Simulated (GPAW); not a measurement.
## C2 in line between two Al chains: current against bias, fitted and tested on a withheld row

System: C2 in line between two Al chains, 14 Al and 2 C in the cell. Cell as run: a = 9.000, b = 9.000, c = 35.951 Å, angles 90.0, 90.0, 90.0°, 16 atoms. From the study “C2 in line between two Al chains: relaxation, then transmission at several levels”.

Method: GPAW LCAO, PAW setups; relaxation of the junction within the symmetry of its start, lead ends held; GPAW LCAO, PAW setups; Landauer transmission from Green's functions with principal layers (ASE), zero bias (GPAW 26.7.0). Settings shared by all rows: DZP basis, PBE, grid spacing 0.2 Å, smearing width 0.1 eV, energies (-2, 2, 0.025) eV, broadening 0.0001 eV, 1×1×2 SCF mesh, 12 k-points along the leads, period 9.6 Å, temperature 300 K. The leads kept an estimated spacing and the cell its length, so the junction may be under some tension or compression. The geometry comes from the orbital basis, which tends to overbind, and kept the symmetry of the start, so a structure of lower symmetry may lie lower. The currents use the zero-bias T(E) throughout, which holds only while the bias is small against the distance to the nearest feature.

Current through one cell, from the zero-bias transmission. not self-consistent under bias; the bias window is split evenly.

The table, with one value held back:

```
bias (V)  current (μA)
     0.1          12.5
     0.2          25.0
     0.5             ?
       1         101.1
     1.5         127.1
       2         154.8
```

Q: Choose a law, fit it, and give the withheld current (bias = 0.5 V).

**Law.** With a transmission fixed at zero bias and a window split evenly, the current is odd in the bias: the first term is the conductance and the next ones follow the change of the transmission across the window. In symbols, I = c1 V + c3 V³ + c5 V⁵, with current in μA.

**Fit.** Least squares on 5 rows gives c1 = 122.161, c3 = -23.784 and c5 = 3.1497.

```
bias (V)  computed     fit  computed − fit
     0.1      12.5   12.19            0.31
     0.2      25.0   24.24            0.76
       1     101.1  101.53           -0.43
     1.5     127.1  126.89            0.21
       2     154.8  154.84           -0.04
```

In this fit the linear term is a conductance of 1.58 G₀ (G₀ = 77.48 μS).

**Prediction.** At bias = 0.5 V the law predicts 58.21 μA. The computed value is 60.5 μA, 2.29 above the prediction (3.9 % of it). The row lies between fitted rows, so this is an interpolation. The miss is 5.4 times the rms residual of the fit, 0.42.

So the prediction fails: the law follows the fitted rows but not this one.

Measured cost: 68 s on 1 thread of Arm Neoverse V1, shared host (GPAW, transmission, PBE, LCAO, Al7C, 16 atoms, k-mesh 1×1×2, basis dzp, transverse mesh 1×1).

[Logs are printed without paths, hosts, clocks, repeated set-up lines and the standing remarks that a program may print on its own settings, such as how far it seeks lower states.]

[Hosts, paths, dates, database ids (printed as entryN), source tags and the programs' standing remarks are cut or masked in the printed files.]
